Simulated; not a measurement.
# Simulated STM of Nb(110)-(rectangular two-atom cell)-Br, hollow site, part 2 of 3

Aim: Tersoff-Hamann images and vacuum spectra of Nb(110)-(rectangular two-atom cell)-Br, hollow site.

Plane-wave DFT, PBE-D3(BJ), built-in PAW (the session's first sound run).

So far, work function, upper face (eV): step 2 (relaxing the slab) 3.89.

### 3. Band densities for the images

This step: plane-wave DFT, PBE-D3(BJ), built-in PAW; Tersoff-Hamann images.

In the Tersoff-Hamann model the current follows the density of the states between the Fermi level and the bias, at the tip's place. That density is a faint tail, so the mesh is dense, empty bands are added and converged tightly, and narrow windows give the spectrum.

The input, input.yaml:

```yaml
crystal:
  lattice:
    - [4.6669047558, 0.0, 0.0]
    - [0.0, 3.3, 0.0]
    - [0.0, 0.0, 26.4232595255]
  atoms:
    - { symbol: Nb, position: [0.0, 0.0, 0.3216862776] }
    - { symbol: Nb, position: [0.5, 0.5, 0.3216862776] }
    - { symbol: Nb, position: [0.0, 0.5, 0.4099968199] }
    - { symbol: Nb, position: [0.5, 0.0, 0.4099968199] }
    - { symbol: Nb, position: [-0.0001870913, 0.0, 0.4958182847] }
    - { symbol: Nb, position: [0.4991427493, 0.5, 0.4973905295] }
    - { symbol: Nb, position: [0.0099644209, 0.5, 0.5834140209] }
    - { symbol: Nb, position: [0.4926033277, 0.0, 0.5819433547] }
    - { symbol: Br, position: [0.8880969035, 0.0, 0.6604644501] }
kpoints:
  mp_grid: { grid: [14, 18, 1] }
hamiltonian:
  xc: pbe
  dispersion: d3bj
scf:
  occupations: { method: fermi_dirac, width: 0.05 }
  convergence: { dr2_threshold: 1.0e-09 }
  n_extra_bands: 20
efield:
  axis: 3
  dipole_correction: true
  ramp_position: 0.97
  ramp_width: 0.06
output:
  band_densities:
    - { e_range: [-0.2, 0] }
    - { e_range: [-0.7, 0] }
    - { e_range: [-1.5, 0] }
    - { e_range: [0, 0.2] }
    - { e_range: [0, 0.7] }
    - { e_range: [0, 1.5] }
    - { e_range: [-2.0, -1.8] }
    - { e_range: [-1.8, -1.6] }
    - { e_range: [-1.6, -1.4] }
    - { e_range: [-1.4, -1.2] }
    - { e_range: [-1.2, -1.0] }
    - { e_range: [-1.0, -0.8] }
    - { e_range: [-0.8, -0.6] }
    - { e_range: [-0.6, -0.4] }
    - { e_range: [-0.4, -0.2] }
    - { e_range: [0.2, 0.4] }
    - { e_range: [0.4, 0.6] }
    - { e_range: [0.6, 0.8] }
    - { e_range: [0.8, 1.0] }
    - { e_range: [1.0, 1.2] }
    - { e_range: [1.2, 1.4] }
    - { e_range: [1.4, 1.6] }
    - { e_range: [1.6, 1.8] }
    - { e_range: [1.8, 2.0] }
  band_residual_tolerance: 0.0001
  dos: { projected: true, e_range: [-5, 4] }
  write_potential: true
  write_density: true
  volumetric_format: npy
```

Run with:

```sh
$ dft run input.yaml --threads 4 --pin off --max-ram 6144MiB --backend cpu --events-out ev --progress --plain --runs-dir out
```

Numbers of over 12 decimals in the logs are rounded to 6 here.

What it wrote:

```text
[...]
Crystal: 9 atoms, lattice volume = 406.939 Å³
Basis set: ecut = 420 eV, 8021 PW (Γ)
Bands: 76, of which v1, the nominal top of the filled ones, is band 56 counted from 1 (55 counted from 0)
Symmetry: 2 space group operations
[...]
k-points: 80 of 252 (time reversal used)
[...]
SCF iter   1: F=—  HF=-39205.073821 eV  |F-HF|=—  |Δ(HF+E_count)|=         —  Δρ=8.70e-3  dr2=6.35e0  ethr=1.77e-3  p=0.014 e·Å  D=6.28e-3 V/Å  ΔV_dip=-0.17 eV  dr2_dipole=7.72e-1  V_vac-E_F(+/−)=4.63/4.80 eV  ⟨swp⟩=8.3  Hψ=27942  notcnv=0  defer=305
[...]
SCF iter  10: F=-39204.867034 eV  HF=-39204.867034 eV  |F-HF|=4.51e-10  |Δ(HF+E_count)|=   2.27e-9  Δρ=2.32e-7  dr2=3.89e-10  ethr=1.00e-12  p=0.059 e·Å  D=2.60e-2 V/Å  ΔV_dip=-0.69 eV  dr2_dipole=1.21e-12  V_vac-E_F(+/−)=3.88/4.57 eV  ⟨swp⟩=18.7  Hψ=27165  notcnv=0
SCF 1 converged in 10 iterations: F = -39204.867034 eV  dr2 = 3.89e-10
[...]
NSCF: frozen V_eff on 1 k-points
efield: sawtooth ramp at fractional position 0.9700 (kept from the solve that this one continues, or follows in the run), width 0.0600; the density the first Hamiltonian is built on has a dipole p = 0.059 e·Å; the dipole correction subtracts the counter field D = 2.60e-2 V/Å, which shifts the + side's vacuum level by -0.69 eV against the − side's; the planar-averaged density in the ramp window peaks in size at 4.4e-7 e/Å³
[...]
SCF converged after 10 iterations
Free energy (F): -39204.867034 eV
[...]
Internal energy: -39204.782078 eV  (E = F + TS)
E sigma→0 (E₀):  -39204.824556 eV
Entropy (-TS):   -0.084956 eV (-9.440 meV/atom)
Fermi energy:    4.399451 eV
Dipole field:    D = 0.026012 V/Å  (p = 0.058499 e·Å, saw-weighted, corrected)
Work function:   Φ+ = 3.8830 eV   Φ− = 4.5703 eV
[...]
--- Band table (eV; the first three rows and the last of 80) ---
  k-point 0: bands = [... 52 lower, 4.4233, 4.4766, 4.5353, 4.6802, 4.9731, 5.2898, 5.8435, 6.1449, ... 16 higher]
  k-point 1: bands = [... 52 lower, 4.3222, 4.4245, 4.5022, 4.6513, 5.0281, 5.2564, 5.7539, 6.0382, ... 16 higher]
  k-point 2: bands = [... 52 lower, 4.0902, 4.2411, 4.4443, 4.6369, 5.0296, 5.2541, 5.4984, 5.7631, ... 16 higher]
  k-point 79: bands = [... 52 lower, 4.4422, 4.6766, 4.7315, 4.9722, 5.8559, 6.1980, 6.2322, 6.8779, ... 16 higher]
--- Band densities, each state counted as filled ---
  window                                       electrons  max residual (eV)  cut levels
  e_range: [-0.2, 0]                            2.333333             6.2e-6           0
  e_range: [-0.7, 0]                            8.563492             6.2e-6           0
  e_range: [-1.5, 0]                           18.793651             6.2e-6           0
  e_range: [0, 0.2]                             1.888889             4.1e-5           0
  e_range: [0, 0.7]                             5.507937             4.5e-5           0
  e_range: [0, 1.5]                            10.555556             4.5e-5           0
  e_range: [-2, -1.8]                           1.190476             3.2e-6           0
  e_range: [-1.8, -1.6]                         1.634921             3.5e-6           0
  e_range: [-1.6, -1.4]                         3.182540             3.5e-6           0
  e_range: [-1.4, -1.2]                         2.769841             3.5e-6           0
  e_range: [-1.2, -1]                           2.412698             3.4e-6           0
  e_range: [-1, -0.8]                           2.150794             3.5e-6           0
  e_range: [-0.8, -0.6]                         2.539683             3.4e-6           0
  e_range: [-0.6, -0.4]                         2.388889             3.4e-6           0
  e_range: [-0.4, -0.2]                         2.579365             3.5e-6           0
  e_range: [0.2, 0.4]                           1.515873             4.2e-5           0
  e_range: [0.4, 0.6]                           1.507937             4.5e-5           0
  e_range: [0.6, 0.8]                           1.087302             3.4e-5           0
  e_range: [0.8, 1]                             1.333333             3.5e-5           0
  e_range: [1, 1.2]                             1.388889             3.2e-5           0
  e_range: [1.2, 1.4]                           1.214286             3.1e-5           0
  e_range: [1.4, 1.6]                           1.412698             3.0e-5           0
  e_range: [1.6, 1.8]                           1.714286             3.4e-5           0
  e_range: [1.8, 2]                             1.642857             3.5e-5           0
```

It took 2 min on 4 threads of Intel Xeon Platinum 8259CL at 2.50GHz (Skylake/Cascade Lake), shared host; peak memory 2.8 GiB.

This step gave:

| Item | Value |
| --- | --- |
| energy at zero smearing | -39204.8246 eV |
| work function, upper face | 3.883 eV |
| work function, lower face | 4.570 eV |
| dipole along the normal | 0.05850 e·Å |
| decay constant at -0.2 V | 1.137 Å⁻¹ |
| decay constant at -0.7 V | 1.163 Å⁻¹ |
| decay constant at -1.5 V | 1.200 Å⁻¹ |
| decay constant at +0.2 V | 1.083 Å⁻¹ |
| decay constant at +0.7 V | 1.033 Å⁻¹ |
| decay constant at +1.5 V | 0.9900 Å⁻¹ |
| step between the vacuum levels | -0.6873 eV |

Tip height over the top atom over a1 and a2. Constant current at the density 4.546e-05 e/Å^3, sample bias +0.7 V.

Ten even steps from '_' (2.67 Å) to '@' (3.20 Å):
```
##**==::____..::==**%%@@@@@@@@@@
##**==::____..::==**%%@@@@@@@@%%
##**==::______::==**%%@@@@@@@@%%
##**==::______::==**##%%@@@@@@%%
##**==::______::==**##%%@@@@@@%%
##++==::______::==**##%%@@@@@@%%
##++==::______::==++##%%@@@@@@%%
##++--::______::--++##%%%%@@@@%%
##++--::______..--++##%%%%@@%%%%
##++--..______..--++**%%%%%%%%%%
**++--..______..--++**##%%%%%%%%
**++--..______..--++**##%%%%%%%%
**++--..______..--++**##%%%%%%%%
##++--..______..--++**%%%%%%%%%%
##++--::______..--++##%%%%@@%%%%
##++--::______::--++##%%%%@@@@%%
##++==::______::==++##%%@@@@@@%%
##++==::______::==**##%%@@@@@@%%
##**==::______::==**##%%@@@@@@%%
##**==::______::==**##%%@@@@@@%%
##**==::______::==**%%@@@@@@@@%%
##**==::____..::==**%%@@@@@@@@%%
##**==::____..::==**%%@@@@@@@@@@
##**==::____..::==**%%@@@@@@@@@@
```
Columns: a1 from 0 to 0.938; rows upwards: a2 from 0 to 0.958.

Tip height over the top atom over a1 and a2. Constant current at the density 1.452e-05 e/Å^3, sample bias -0.7 V.

Ten even steps from '0' (2.72 Å) to '9' (3.18 Å):
```
9864311246789999
8764211246789999
8764211245789999
8764211235789999
8754211235678998
8653210135678898
7653100134678888
7643100124577888
7542100124567887
6542100023567777
6542000023567777
6532000023567777
6542000023567777
6542100023567777
7542100124567887
7643100124577888
7653100134678888
8653210135678898
8754211235678998
8764211235789999
8764211245789999
8764211246789999
9864311246789999
9864311246789999
```
Columns: a1 from 0 to 0.938; rows upwards: a2 from 0 to 0.958.

Tip height over the top atom over a1 and a2. Constant current at the density 1.392e-07 e/Å^3, sample bias -0.7 V.

Ten even steps from '0' (4.90 Å) to '9' (5.08 Å):
```
8642100135689999
8642100135689999
7642100135689999
7642100135689999
7642100134689998
7642100134689998
7642100124678998
7542000124678998
7542000124678998
7532000124678998
7532000124678998
7532000124678998
7532000124678998
7532000124678998
7542000124678998
7542000124678998
7642100124678998
7642100134689998
7642100134689998
7642100135689999
7642100135689999
8642100135689999
8642100135689999
8642100135689999
```
Columns: a1 from 0 to 0.938; rows upwards: a2 from 0 to 0.958.

Tip height over the top atom over a1 and a2. Constant current at the density 2.711e-05 e/Å^3, sample bias -1.5 V.

Values in Å, 22 rows by 16 columns, each cell a mean:
```
3.18 3.13 3.05 2.96 2.86 2.77 2.74 2.79 2.87 2.96 3.05 3.12 3.17 3.20 3.21 3.21
3.17 3.12 3.04 2.95 2.85 2.77 2.74 2.78 2.86 2.96 3.04 3.11 3.16 3.20 3.21 3.20
3.16 3.11 3.03 2.94 2.84 2.76 2.73 2.77 2.85 2.95 3.03 3.10 3.15 3.19 3.20 3.19
3.15 3.09 3.02 2.92 2.82 2.74 2.72 2.76 2.84 2.93 3.02 3.09 3.14 3.17 3.19 3.18
3.13 3.08 3.00 2.91 2.81 2.73 2.70 2.74 2.82 2.91 3.00 3.07 3.13 3.16 3.17 3.16
3.11 3.06 2.98 2.89 2.79 2.71 2.68 2.72 2.80 2.90 2.98 3.05 3.11 3.14 3.15 3.14
3.09 3.04 2.96 2.87 2.77 2.69 2.67 2.71 2.78 2.87 2.96 3.03 3.09 3.12 3.14 3.13
3.07 3.02 2.94 2.84 2.75 2.67 2.65 2.69 2.76 2.86 2.94 3.02 3.07 3.10 3.12 3.11
3.06 3.00 2.92 2.83 2.73 2.66 2.64 2.67 2.75 2.84 2.93 3.00 3.06 3.09 3.10 3.09
3.05 2.99 2.91 2.82 2.72 2.65 2.63 2.66 2.74 2.83 2.92 2.99 3.04 3.08 3.09 3.08
3.04 2.99 2.91 2.81 2.72 2.65 2.62 2.66 2.73 2.82 2.91 2.98 3.04 3.08 3.09 3.08
3.05 2.99 2.91 2.82 2.72 2.65 2.63 2.66 2.74 2.83 2.91 2.99 3.04 3.08 3.09 3.08
3.06 3.00 2.92 2.83 2.73 2.66 2.64 2.67 2.75 2.84 2.93 3.00 3.05 3.09 3.10 3.09
3.07 3.02 2.94 2.84 2.75 2.67 2.65 2.69 2.76 2.85 2.94 3.01 3.07 3.10 3.12 3.11
3.09 3.04 2.96 2.86 2.76 2.69 2.67 2.70 2.78 2.87 2.96 3.03 3.09 3.12 3.13 3.12
3.11 3.06 2.98 2.88 2.78 2.71 2.68 2.72 2.80 2.89 2.98 3.05 3.11 3.14 3.15 3.14
3.13 3.08 3.00 2.91 2.80 2.73 2.70 2.74 2.82 2.91 3.00 3.07 3.12 3.16 3.17 3.16
3.15 3.09 3.02 2.92 2.82 2.74 2.72 2.76 2.84 2.93 3.02 3.09 3.14 3.17 3.19 3.18
3.16 3.11 3.03 2.94 2.84 2.75 2.73 2.77 2.85 2.95 3.03 3.10 3.15 3.19 3.20 3.19
3.17 3.12 3.04 2.95 2.85 2.76 2.74 2.78 2.86 2.96 3.04 3.11 3.16 3.20 3.21 3.20
3.18 3.12 3.05 2.96 2.85 2.77 2.74 2.79 2.87 2.96 3.05 3.12 3.17 3.20 3.21 3.21
3.18 3.13 3.05 2.96 2.86 2.77 2.75 2.79 2.87 2.97 3.05 3.12 3.17 3.20 3.22 3.21
```
Columns: a1 from 0 to 0.938; rows upwards: a2 from 0 to 0.958.

Density over a1 and a2. Constant height 5 Å over the top atom, sample bias +1.5 V.

Ten even steps from '0' (2.64 × 1e-6 e/Å³) to '9' (3.90 × 1e-6 e/Å³):
```
7642100124579999
7642100123579999
7642100123578999
7542100023578998
7542100023578998
7532100023578998
7532000013578998
7532000013568898
7532000013568888
6532000013568888
6532000013467888
6531000013467888
6532000013467888
6532000013568888
7532000013568888
7532000013568898
7532000013578998
7532100023578998
7542100023578998
7542100023578998
7642100123578999
7642100123579999
7642100124579999
7642100124579999
```
Columns: a1 from 0 to 0.938; rows upwards: a2 from 0 to 0.958.

The local density of states 4 A over the top atom by energy, zero at the Fermi level; values in e/(Å³ eV):

```csv
energy (eV),mean over the cell,over Br (atom 9),over Nb (atom 7)
-1.90,1.1e-6,2.0e-6,1.2e-6
-1.70,6.1e-7,1.1e-6,7.1e-7
-1.50,5.6e-7,9.9e-7,6.5e-7
-1.30,5.5e-7,9.0e-7,7.0e-7
-1.10,1.3e-6,1.9e-6,1.6e-6
-0.90,1.6e-6,2.6e-6,1.8e-6
-0.70,2.2e-6,3.1e-6,2.4e-6
-0.50,1.6e-6,2.2e-6,1.7e-6
-0.30,2.0e-6,2.8e-6,2.1e-6
-0.10,2.6e-6,3.3e-6,3.0e-6
0.10,3.8e-6,4.8e-6,4.1e-6
0.30,4.9e-6,6.3e-6,5.6e-6
0.50,1.6e-5,2.1e-5,1.7e-5
0.70,1.3e-5,1.9e-5,1.6e-5
0.90,3.0e-5,4.0e-5,3.2e-5
1.10,2.8e-5,4.1e-5,3.2e-5
1.30,1.4e-5,1.7e-5,1.5e-5
1.50,2.4e-5,3.2e-5,2.6e-5
1.70,4.0e-5,5.0e-5,4.8e-5
1.90,5.1e-5,6.2e-5,6.0e-5
```

States from 0 to 0.2 eV. Table of planar mean of the window's density by height over the top atom:

```csv
height over the top atom (Å),planar mean of the window's density (e/Å³)
1.50,1.8e-4
1.75,1.0e-4
2.00,5.8e-5
2.25,3.3e-5
2.50,1.9e-5
2.75,1.1e-5
3.00,6.6e-6
3.25,3.8e-6
3.50,2.2e-6
3.75,1.3e-6
4.00,7.6e-7
4.25,4.4e-7
4.50,2.6e-7
4.75,1.5e-7
5.00,8.7e-8
5.25,5.1e-8
5.50,3.0e-8
5.75,1.7e-8
6.00,1.0e-8
6.25,6.1e-9
6.50,3.6e-9
6.75,2.2e-9
7.00,1.4e-9
```

Projected DOS per atom over height of the atomic layer and energy from the Fermi level. Layers: Nb2 Nb2 Nb2 Nb2 Br from below.

Ten even steps from '0' (0.06 states/eV) to '9' (2.20 states/eV), each cell a mean:
```
55650
87670
66570
54470
53350
52240
42130
42230
53240
75550
95650
75560
77760
46650
43440
55561
46630
36623
11101
00001
00003
00018
```
Columns: height of the atomic layer (Å) from 8.5 to 17.5 (not evenly spaced); rows upwards: energy from the Fermi level (eV) from -4.97 to 3.64.

Band density in the ca plane at fractional y = 0.000, with atoms of Nb and Br within 0.2 Å of it.

Ten steps, logarithmic in the rise over the least value, from '0' (0.000 Å⁻³) to '9' (0.053 Å⁻³), each cell a mean:
```
99876555666789876543322442332100000000000000
88766566666578755444333430232100000000000000
76555566666666655444432345432100000000000000
65555577666666666667653234432100000000000000
55566788777666667789876433321000000000000000
55568999987766667899997532210000000000000000
55567899887766667899997532110000000000000000
65555688666666667778776432100000000000000000
65555566666666666556765321100000000000000000
77655556666677655555654321211000000000000000
99866555666789865545543223331100000000000000
99876555667899986544332345542100000000000000
```
Columns run along c (16.0 Å, from fractional 0.32 to 0.92 of the cell), rows up along a (4.7 Å). Atoms in or near the plane, at fractional coordinates: Nb at (0.32, 0.00), Nb at (0.41, 0.50), Nb at (0.50, 0.00), Nb at (0.58, 0.49), Br at (0.66, 0.89).

Band density in the ca plane at fractional y = 0.000, with atoms of Nb and Br within 0.2 Å of it.

Ten steps, logarithmic in the rise over the least value, from '0' (0.00 Å⁻³) to '9' (0.19 Å⁻³), each cell a mean:
```
99986656667789876554322332332100000000000000
98766556666679854544432330232100000000000000
77555566666677655555532345432100000000000000
66555577666666655667653234431000000000000000
65556798777666666788875433221000000000000000
65567899887666667889997532110000000000000000
65566899877666667889987532100000000000000000
65555688666666666678876431100000000000000000
76554567666677655566665321100000000000000000
87655566666678755556654311110000000000000000
99876556666689865555543223321000000000000000
99987655667899986555432245532100000000000000
```
Columns run along c (16.0 Å, from fractional 0.32 to 0.92 of the cell), rows up along a (4.7 Å). Atoms in or near the plane, at fractional coordinates: Nb at (0.32, 0.00), Nb at (0.41, 0.50), Nb at (0.50, 0.00), Nb at (0.58, 0.49), Br at (0.66, 0.89).

Band density in the ca plane at fractional y = 0.000, with atoms of Nb and Br within 0.2 Å of it.

Ten steps, logarithmic in the rise over the least value, from '0' (0.00 Å⁻³) to '9' (0.38 Å⁻³), each cell a mean:
```
99987666667899986665432442343100000000000000
99776666666689865555533430332100000000000000
77655667666677755566542345442100000000000000
66555688766666666678753344432100000000000000
66666799776666667789975433321000000000000000
66667999987666678899997532210000000000000000
66667899877666677889997532110000000000000000
66555688766666666679876432100000000000000000
76655677766677666667765321100000000000000000
88666666666678755666654221111000000000000000
99877666666789866666543233331100000000000000
99987666667899987665532345542100000000000000
```
Columns run along c (16.0 Å, from fractional 0.32 to 0.92 of the cell), rows up along a (4.7 Å). Atoms in or near the plane, at fractional coordinates: Nb at (0.32, 0.00), Nb at (0.41, 0.50), Nb at (0.50, 0.00), Nb at (0.58, 0.49), Br at (0.66, 0.89).

By hand: a state at energy E under a flat barrier decays with κ = 0.512 √(barrier in eV) Å⁻¹. For the window at +0.2 V the mean barrier is 3.88 − (+0.10) = 3.78 eV, so κ = 1.00 Å⁻¹ for states at the zone centre; the fit gives 1.08 Å⁻¹. It is larger, as for states with momentum along the surface, which decay faster.

Over the biases and setpoints the corrugation runs from 0.13 to 0.59 Å.

[end of part 2 of 3]

[Logs are printed without paths, hosts, clocks, repeated set-up lines and the standing remarks that a program may print on its own settings, such as how far it seeks lower states.]

[Hosts, paths, dates, database ids (printed as entryN), source tags and the programs' standing remarks are cut or masked in the printed files.]
